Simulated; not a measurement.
# BiBr3 bilayer (AA) in a perpendicular field, part 3 of 3

What dipole does a perpendicular field induce in the BiBr3 bilayer (AA), and does the gap follow? A positive field points along +c.

Plane-wave DFT, PBE-D3(BJ), built-in PAW.

So far, gap along the path (eV): step 3 (single point, field 0, start network) 2.82; step 4 (field 0.05 V/Å) 2.80; step 5 (field -0.05 V/Å) 2.80; step 6 (field 0.1 V/Å) 2.76; step 7 (field 0.2 V/Å) 2.62.

## 8. Atoms held, field 0.3 V/Å

The input, input.yaml:

```yaml
crystal:
  lattice:
    - [7.1525477457, 0.0, 0.0]
    - [-3.5762738729, 6.1942880496, 0.0]
    - [0.0, 0.0, 27.7768021504]
  atoms:
    - { symbol: Br, position: [0.6539081727, 0.0, 0.3240113801] }
    - { symbol: Br, position: [0.0, 0.6539081727, 0.3240113801] }
    - { symbol: Br, position: [0.3460918273, 0.3460918273, 0.3240113801] }
    - { symbol: Bi, position: [0.3333333333, 0.6666666667, 0.3848840513] }
    - { symbol: Bi, position: [0.6666666667, 0.3333333333, 0.3848840513] }
    - { symbol: Br, position: [0.3345756993, 0.0, 0.4439557916] }
    - { symbol: Br, position: [0.0, 0.3345756993, 0.4439557916] }
    - { symbol: Br, position: [0.6654243007, 0.6654243007, 0.4439557916] }
    - { symbol: Br, position: [0.6654243007, 0.0, 0.5560442084] }
    - { symbol: Br, position: [0.0, 0.6654243007, 0.5560442084] }
    - { symbol: Br, position: [0.3345756993, 0.3345756993, 0.5560442084] }
    - { symbol: Bi, position: [0.3333333333, 0.6666666667, 0.6151159487] }
    - { symbol: Bi, position: [0.6666666667, 0.3333333333, 0.6151159487] }
    - { symbol: Br, position: [0.3460918273, 0.0, 0.6759886199] }
    - { symbol: Br, position: [0.0, 0.3460918273, 0.6759886199] }
    - { symbol: Br, position: [0.6539081727, 0.6539081727, 0.6759886199] }
kpoints:
  mp_grid: { grid: [12, 12, 1] }
  band_path:
    path: [[0, 0, 0], [0.5, 0, 0], [0.33333333, 0.33333333, 0], [0, 0, 0]]
    npoints: 16
hamiltonian:
  xc: pbe
  dispersion: d3bj
scf:
  occupations: { method: fermi_dirac, width: 0.02585 }
  convergence: { dr2_threshold: 1.0e-10 }
efield:
  axis: 3
  dipole_correction: true
  ramp_position: 0.9578
  ramp_width: 0.0844
  amplitude: 0.3
output:
  dos: { projected: true, e_range: [-6, 5] }
  bader: true
  write_potential: true
  write_density: true
  volumetric_format: npy
  elf: true
```

Command:

```console
$ dft run input.yaml --threads 4 --pin off --max-ram 12288MiB --backend cpu --events-out ev --progress --plain --runs-dir out
```

Numbers of over 12 decimals in the logs are rounded to 6 here.

Log:

```text
[...]
Crystal: 16 atoms, lattice volume = 1230.650 Å³
Basis set: ecut = 420 eV, 24003 PW (Γ)
Bands: 88, of which v1, the nominal top of the filled ones, is band 72 counted from 1 (71 counted from 0)
Symmetry: 6 space group operations
k-points: 19 of 144 (time reversal used)
[...]
1     Br     -0.4899     0.0000
     2     Br     -0.4899     0.0000
     3     Bi      1.4226     0.0000
     4     Bi      1.4226     0.0000
     5     Br     -0.4633     0.0000
     6     Br     -0.4633     0.0000
     7     Br     -0.4633     0.0000
[...]
12     Bi      1.4228     0.0000
    13     Br     -0.4557     0.0000
    14     Br     -0.4557     0.0000
    15     Br     -0.4557     0.0000
  estimated error of the sums over rays = 4.6e-4 e
[key lines of the parts left out:]
SCF converged after 13 iterations
Free energy (F): -82999.973049 eV
Fermi energy:    -1.178127 eV
Dipole field:    D = 0.105105 V/Å  (p = 0.714822 e·Å, saw-weighted, corrected)
```

Elapsed: 3.9 min, on 4 threads of Arm Neoverse V1, shared host; peak memory 4.9 GiB; 16 min of CPU time.

The dipole is 0.715 e·Å, and the gap 2.471 eV.

## 9. Response, atoms held

This step: plane-wave DFT, PBE-D3(BJ), built-in PAW; response to a field along the normal, atoms held.

The dipoles give the slope, and the difference of two potentials shows where the field is screened.

Numbers from this step:

```yaml
equivalent_conductor_thickness_p_eps_0ae: 9.727 Å
distance_between_the_outer_atoms: 9.777 Å
```

Dipole of the cell against applied field:

```csv
applied field (V/Å),dipole of the cell (e·Å)
-0.050,-0.119
0.000,5.6e-6
0.050,0.119
0.100,0.238
0.200,0.476
0.300,0.715
```

Local field over the applied field, running mean. From the potentials at -0.05 and 0.05 V/Å; running mean over 2.5 Å. Table of local field over applied field by z:

```
z (Å)  local field over applied field
  4.5                           0.999
  5.0                           0.998
  5.5                           0.993
  6.0                           0.979
  6.5                           0.939
  7.0                           0.849
  7.5                           0.708
  8.0                           0.540
  8.5                           0.371
  9.0                           0.230
  9.5                           0.149
 10.0                           0.117
 10.5                           0.105
 11.0                           0.108
 11.5                           0.123
 12.0                           0.164
 12.5                           0.252
 13.0                           0.361
 13.5                           0.438
 14.0                           0.454
 14.5                           0.411
 15.0                           0.313
 15.5                           0.207
 16.0                           0.141
 16.5                           0.115
 17.0                           0.105
 17.5                           0.109
 18.0                           0.127
 18.5                           0.177
 19.0                           0.287
 19.5                           0.445
 20.0                           0.616
 20.5                           0.776
 21.0                           0.897
 21.5                           0.961
 22.0                           0.987
 22.5                           0.996
 23.0                           0.999
 23.5                           1.000
```

Electrons, planar mean, per unit field. The induced electron density by z:

```csv
z (Å),induced electron density (e/Å³ per V/Å)
4.5,2.1e-6
5.0,7.6e-6
5.5,2.7e-5
6.0,9.2e-5
6.5,2.9e-4
7.0,8.3e-4
7.5,0.00204
8.0,0.00339
8.5,0.00230
9.0,0.00100
9.5,2.9e-4
10.0,-6.0e-4
10.5,-3.4e-4
11.0,6.4e-4
11.5,3.3e-4
12.0,-5.8e-4
12.5,-0.00129
13.0,-0.00259
13.5,-0.00198
14.0,6.1e-4
14.5,0.00267
15.0,0.00196
15.5,9.1e-4
16.0,2.1e-4
16.5,-6.3e-4
17.0,-2.7e-4
17.5,6.2e-4
18.0,3.1e-4
18.5,-6.5e-4
19.0,-0.00142
19.5,-0.00314
20.0,-0.00293
20.5,-0.00140
21.0,-5.2e-4
21.5,-1.7e-4
22.0,-5.3e-5
22.5,-1.5e-5
23.0,-4.2e-6
23.5,-1.2e-6
```

The smaller of the gaps on the path and on the k-mesh, counted as 0 under 0.03 eV. Table of gap by applied field:

```
applied field (V/Å)  gap (eV)
             -0.050      2.80
              0.000      2.82
              0.050      2.80
              0.100      2.76
              0.200      2.62
              0.300      2.47
```

By hand: between -0.05 and 0.05 V/Å the dipole changes by 0.2382 e·Å, a slope of 2.382 e·Å²/V. A perfect conductor of thickness t has p = ε₀AEt, so t = 180.95 × 2.382 / 44.305 = 9.73 Å (e/ε₀ = 180.95 V·Å, A in Å²).

The induced dipole is that of a conductor 9.73 Å thick.

## 10. The same run with other settings

This step: plane-wave DFT, PBE-D3(BJ), built-in PAW.

A run with a changed input: it repeats the earlier run at 0.05 V/Å with scf.eigensolver.kind to davidson, basis.precision to f64 and basis.ecutrho_ratio to 4.

Edit input.yaml of step 8 so:

```diff
@@ -33,2 +33,3 @@
   convergence: { dr2_threshold: 1.0e-10 }
+  eigensolver: { kind: davidson }
 efield:
@@ -36,8 +37,6 @@
   dipole_correction: true
-  ramp_position: 0.9578
-  ramp_width: 0.0844
-  amplitude: 0.3
+  ramp_position: 0.97
+  ramp_width: 0.06
+  amplitude: 0.05
 output:
-  dos: { projected: true, e_range: [-6, 5] }
-  bader: true
   write_potential: true
@@ -45,2 +44,4 @@
   volumetric_format: npy
-  elf: true
+basis:
+  precision: f64
+  ecutrho_ratio: 4
```

Log:

```text
[...]
Crystal: 16 atoms, lattice volume = 1230.650 Å³
Basis set: ecut = 420 eV, 24003 PW (Γ)
Bands: 88, of which v1, the nominal top of the filled ones, is band 72 counted from 1 (71 counted from 0)
Symmetry: 6 space group operations
k-points: 19 of 144 (time reversal used)
[...]
SCF iter  16: F=-82999.868827 eV  HF=-82999.868827 eV  |F-HF|=0.00e0  |Δ(HF+E_count)|=  1.46e-11  Δρ=1.13e-8  dr2=5.29e-12  ethr=1.00e-12  p=0.119 e·Å  D=1.75e-2 V/Å  ΔV_dip=-0.49 eV  dr2_dipole=1.05e-12  V_vac-E_F(+/−)=6.02/5.23 eV  ⟨swp⟩=2.0  Hψ=3040  notcnv=0
SCF 1 converged in 16 iterations: F = -82999.868827 eV  dr2 = 5.29e-12
[...]
SCF converged after 16 iterations
Free energy (F): -82999.868827 eV
[...]
Internal energy: -82999.868827 eV  (E = F + TS)
E sigma→0 (E₀):  -82999.868827 eV
Fermi energy:    -1.174915 eV
Dipole field:    D = 0.017509 V/Å  (p = 0.119081 e·Å, saw-weighted, corrected)
Work function:   not extracted (applied field tilts the vacuum); planar V_es + V_field profile in the machine report
[...]
--- Band table (eV; the first three rows and the last of 19) ---
  k-point 0: bands = [... 68 lower, -2.9285, -2.9285, -2.7046, -2.6268, 0.1832, 0.3462, 0.9039, 0.9039, ... 12 higher]
  k-point 1: bands = [... 68 lower, -2.9372, -2.8975, -2.6998, -2.6218, 0.2384, 0.3908, 0.9098, 0.9144, ... 12 higher]
  k-point 2: bands = [... 68 lower, -2.8849, -2.8010, -2.6980, -2.6216, 0.3692, 0.5016, 0.9195, 0.9509, ... 12 higher]
  k-point 18: bands = [... 68 lower, -2.9182, -2.9182, -2.7598, -2.7598, 0.5892, 0.5892, 0.8248, 0.8248, ... 12 higher]
```

The job ended after 5.6 min (4 threads; peak memory 4.3 GiB; 22 min of CPU time).

This step gave:

- gap on the k-mesh: 2.804 eV
- dipole along the normal: 0.1191 e·Å
- gap along the path: 2.803 eV
- smallest direct gap along the path: 2.810 eV
- gap, the smaller of path and mesh: 2.803 eV

Electronic bands along the path, in eV, zero at the Fermi level of the run, which the smearing sets inside the gap:

```
  point  band 69  band 70  band 71  band 72  band 73  band 74  band 75  band 76
      Γ    -1.75    -1.75    -1.53    -1.45     1.36     1.52     2.08     2.08
halfway    -1.66    -1.57    -1.54    -1.46     1.68     1.80     2.09     2.18
      M    -1.72    -1.62    -1.57    -1.49     1.82     1.96     1.99     2.09
halfway    -1.76    -1.69    -1.60    -1.51     1.77     1.89     1.96     2.06
      K    -1.74    -1.74    -1.58    -1.58     1.76     1.76     2.00     2.00
halfway    -1.66    -1.60    -1.54    -1.47     1.67     1.85     2.12     2.16
      Γ    -1.75    -1.75    -1.53    -1.45     1.36     1.52     2.08     2.08
```

```
                               quantity  this run  earlier run  difference
          dipole along the normal (e·Å)    0.1191       0.1191     -1.1e-6
                gap along the path (eV)     2.803        2.803           0
smallest direct gap along the path (eV)     2.810        2.810           0
                 gap on the k-mesh (eV)     2.804        2.804     -2.8e-7
```

Nothing in the table moves by 0.01 in its unit (for the dipole 0.5 % and 5e-5 e·Å). The run took 16 SCF cycles against 13.

The path shows a nearly direct (within 0.01 eV) gap of 2.80 eV (valence top between Γ and M, conduction bottom at Γ).

## 11. The same run with other settings: scf.convergence.dr2_threshold = 1e-06

Another changed input: it repeats the earlier run at 0.05 V/Å with scf.convergence.dr2_threshold from 1e-10 to 1e-06.

Edit input.yaml of step 10 so:

```diff
@@ -32,4 +32,3 @@
   occupations: { method: fermi_dirac, width: 0.02585 }
-  convergence: { dr2_threshold: 1.0e-10 }
-  eigensolver: { kind: davidson }
+  convergence: { dr2_threshold: 1.0e-06 }
 efield:
@@ -44,4 +43 @@
   volumetric_format: npy
-basis:
-  precision: f64
-  ecutrho_ratio: 4
```

Log:

```text
[...]
Crystal: 16 atoms, lattice volume = 1230.650 Å³
Basis set: ecut = 420 eV, 24003 PW (Γ)
Bands: 88, of which v1, the nominal top of the filled ones, is band 72 counted from 1 (71 counted from 0)
Symmetry: 6 space group operations
k-points: 19 of 144 (time reversal used)
[...]
SCF iter   1: F=—  HF=-83003.077301 eV  |F-HF|=—  |Δ(HF+E_count)|=         —  Δρ=1.78e-2  dr2=1.16e1  ethr=3.10e-3  p=0.141 e·Å  D=2.08e-2 V/Å  ΔV_dip=-0.58 eV  dr2_dipole=7.42e-4  V_vac-E_F(+/−)=5.67/4.97 eV  ⟨swp⟩=12.7  Hψ=8600  notcnv=0  defer=4
[...]
SCF iter   9: F=-82999.868827 eV  HF=-82999.868826 eV  |F-HF|=1.31e-7  |Δ(HF+E_count)|=   3.45e-7  Δρ=3.87e-6  dr2=2.27e-7  ethr=6.94e-10  p=0.119 e·Å  D=1.75e-2 V/Å  ΔV_dip=-0.49 eV  dr2_dipole=1.30e-8  V_vac-E_F(+/−)=6.02/5.23 eV  ⟨swp⟩=16.2  Hψ=8492  notcnv=0
SCF 1 converged in 9 iterations: F = -82999.868827 eV  dr2 = 2.27e-7
[...]
SCF converged after 9 iterations
Free energy (F): -82999.868827 eV
[...]
Internal energy: -82999.868827 eV  (E = F + TS)
E sigma→0 (E₀):  -82999.868827 eV
Fermi energy:    -1.174922 eV
Dipole field:    D = 0.017457 V/Å  (p = 0.118722 e·Å, saw-weighted, corrected)
Work function:   not extracted (applied field tilts the vacuum); planar V_es + V_field profile in the machine report
[...]
--- Band table (eV; the first three rows and the last of 19) ---
  k-point 0: bands = [... 68 lower, -2.9285, -2.9285, -2.7046, -2.6268, 0.1832, 0.3461, 0.9039, 0.9039, ... 12 higher]
  k-point 1: bands = [... 68 lower, -2.9373, -2.8975, -2.6999, -2.6218, 0.2384, 0.3908, 0.9098, 0.9144, ... 12 higher]
  k-point 2: bands = [... 68 lower, -2.8848, -2.8010, -2.6980, -2.6216, 0.3693, 0.5015, 0.9196, 0.9510, ... 12 higher]
  k-point 18: bands = [... 68 lower, -2.9182, -2.9182, -2.7599, -2.7599, 0.5892, 0.5892, 0.8247, 0.8247, ... 12 higher]
```

Elapsed: 3.2 min, on 4 threads; peak memory 4.3 GiB; 13 min of CPU time.

This step gave:

- dipole along the normal: 0.1187 e·Å

Electronic bands along the path, in eV, zero at the Fermi level of the run, which the smearing sets inside the gap:

(Unchanged from step 10.)

```
                               quantity  this run  earlier run  difference
          dipole along the normal (e·Å)    0.1187       0.1191     -3.6e-4
                gap along the path (eV)     2.803        2.803      3.1e-5
smallest direct gap along the path (eV)     2.810        2.810      1.9e-5
                 gap on the k-mesh (eV)     2.804        2.804      3.6e-5
```

Nothing in the table moves by 0.01 in its unit (for the dipole 0.5 % and 5e-5 e·Å). The run took 9 SCF cycles against 13.

The path shows a nearly direct (within 0.01 eV) gap of 2.80 eV (valence top between Γ and M, conduction bottom at Γ).

## 12. Results

| Item | Value |
| --- | --- |
| gap without field | 2.82 eV |
| ionisation energy, upper face | 7.09 eV |
| electron affinity, upper face | 4.27 eV |
| equivalent conductor thickness, atoms held | 9.73 Å |

What this shows: The induced dipole equals that of a perfect conductor 9.73 Å thick, while the outer atoms lie 9.78 Å apart; an out-of-plane ε follows only once a thickness t is chosen, by 1 − 1/ε = 9.73 Å / t. The gap goes from 2.82 eV to 2.47 eV at 0.3 V/Å. In a field the lowest empty level of a wide-gap layer can be a state in the vacuum, whose place depends on the cell. Semilocal functionals give gaps that are too small, and excitons are not included. Spin-orbit coupling is left out, which matters for the bands of elements this heavy.

[Logs are printed without paths, hosts, clocks, repeated set-up lines and the standing remarks that a program may print on its own settings, such as how far it seeks lower states.]

[Hosts, paths, dates, database ids (printed as entryN), source tags and the programs' standing remarks are cut or masked in the printed files.]

[Maps of the electrostatic potential energy from the program leave out the sawtooth potential of an applied field or a dipole correction, so their vacuum need not be flat; planar profiles and work functions include it.]
